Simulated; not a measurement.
## Finding the fault: liquid 1,3,5-triphenylbenzene at 473 K (168 atoms)

Program: an electronic-structure code. The cell: 96 C and 72 H.

Input file input.yaml:

```yaml
crystal:
  lattice:
    - [12.54847, 0.0, 0.0]
    - [0.0, 12.54847, 0.0]
    - [0.0, 0.0, 12.54847]
  atoms:
    - { symbol: C, position: [0.70901, 0.91356, 0.44622] }
    - { symbol: C, position: [0.74259, 0.83298, 0.37698] }
    - { symbol: C, position: [0.72514, 0.72703, 0.41295] }
    - { symbol: C, position: [0.698, 0.70695, 0.52072] }
    - { symbol: C, position: [0.67396, 0.79076, 0.58797] }
    - { symbol: C, position: [0.66425, 0.89896, 0.54869] }
    - { symbol: C, position: [0.65022, 0.99909, 0.61078] }
    - { symbol: C, position: [0.7414, 0.06587, 0.6298] }
    - { symbol: C, position: [0.72867, 0.1676, 0.67791] }
    - { symbol: C, position: [0.82407, 0.23525, 0.67513] }
    - { symbol: C, position: [0.87391, 0.25117, 0.57778] }
    - { symbol: C, position: [0.97008, 0.30703, 0.57371] }
    - { symbol: C, position: [0.01763, 0.34926, 0.66227] }
    - { symbol: C, position: [0.96833, 0.33018, 0.75875] }
    - { symbol: C, position: [0.87222, 0.2743, 0.77015] }
    - { symbol: C, position: [0.62838, 0.1885, 0.72654] }
    - { symbol: C, position: [0.53771, 0.12982, 0.70493] }
    - { symbol: C, position: [0.43374, 0.14344, 0.75312] }
    [... 144 atom lines left out ...]
    - { symbol: H, position: [0.33947, 0.81946, 0.90656] }
    - { symbol: H, position: [0.52161, 0.79589, 0.97032] }
    - { symbol: H, position: [0.61511, 0.65937, 0.90202] }
    - { symbol: H, position: [0.54043, 0.54401, 0.73569] }
    - { symbol: H, position: [0.35189, 0.58321, 0.68166] }
    - { symbol: H, position: [0.15074, 0.62275, 0.84766] }
kpoints:
  mp_grid: { grid: [1, 1, 1] }
hamiltonian:
  xc: pbe
  dispersion: d4
  hubbard: { sites: [{ species: C, l: f, u_eff: 30.0 }] }
scf:
  occupations: { method: fixed }
  max_iter: 75
output:
  forces: true
```

Started as:

```
$ dft run input.yaml --threads 4 --pin off --max-ram 8192MiB --backend cpu --events-out ev --progress --plain --runs-dir out
```

Output:

```text
Error: inconsistent input (hamiltonian.hubbard.sites[].l, hamiltonian.hubbard.sites[].shell): the file of C doesn't list 4f, and it can't be added: PBE doesn't bind the shell 4f of the free atom, whose level lies at +1.13 eV. Type an atom or ion with it (hamiltonian.pseudopotentials.projection_atoms), take another file or name another shell
```

It took 0.06 s on 4 threads of Arm Neoverse V1, shared host; peak memory 0.069 GiB.

Q: Name the fault and the fix.

A U on a shell that isn't there: hamiltonian.hubbard.sites = [{"species": "C", "l": "f", "u_eff": 30.0}].

The fix is to take out hamiltonian.hubbard.sites.

The program refused it before any cycle.

[Logs are printed without paths, hosts, clocks, repeated set-up lines and the standing remarks that a program may print on its own settings, such as how far it seeks lower states.]

[Hosts, paths, dates, database ids (printed as entryN), source tags and the programs' standing remarks are cut or masked in the printed files.]
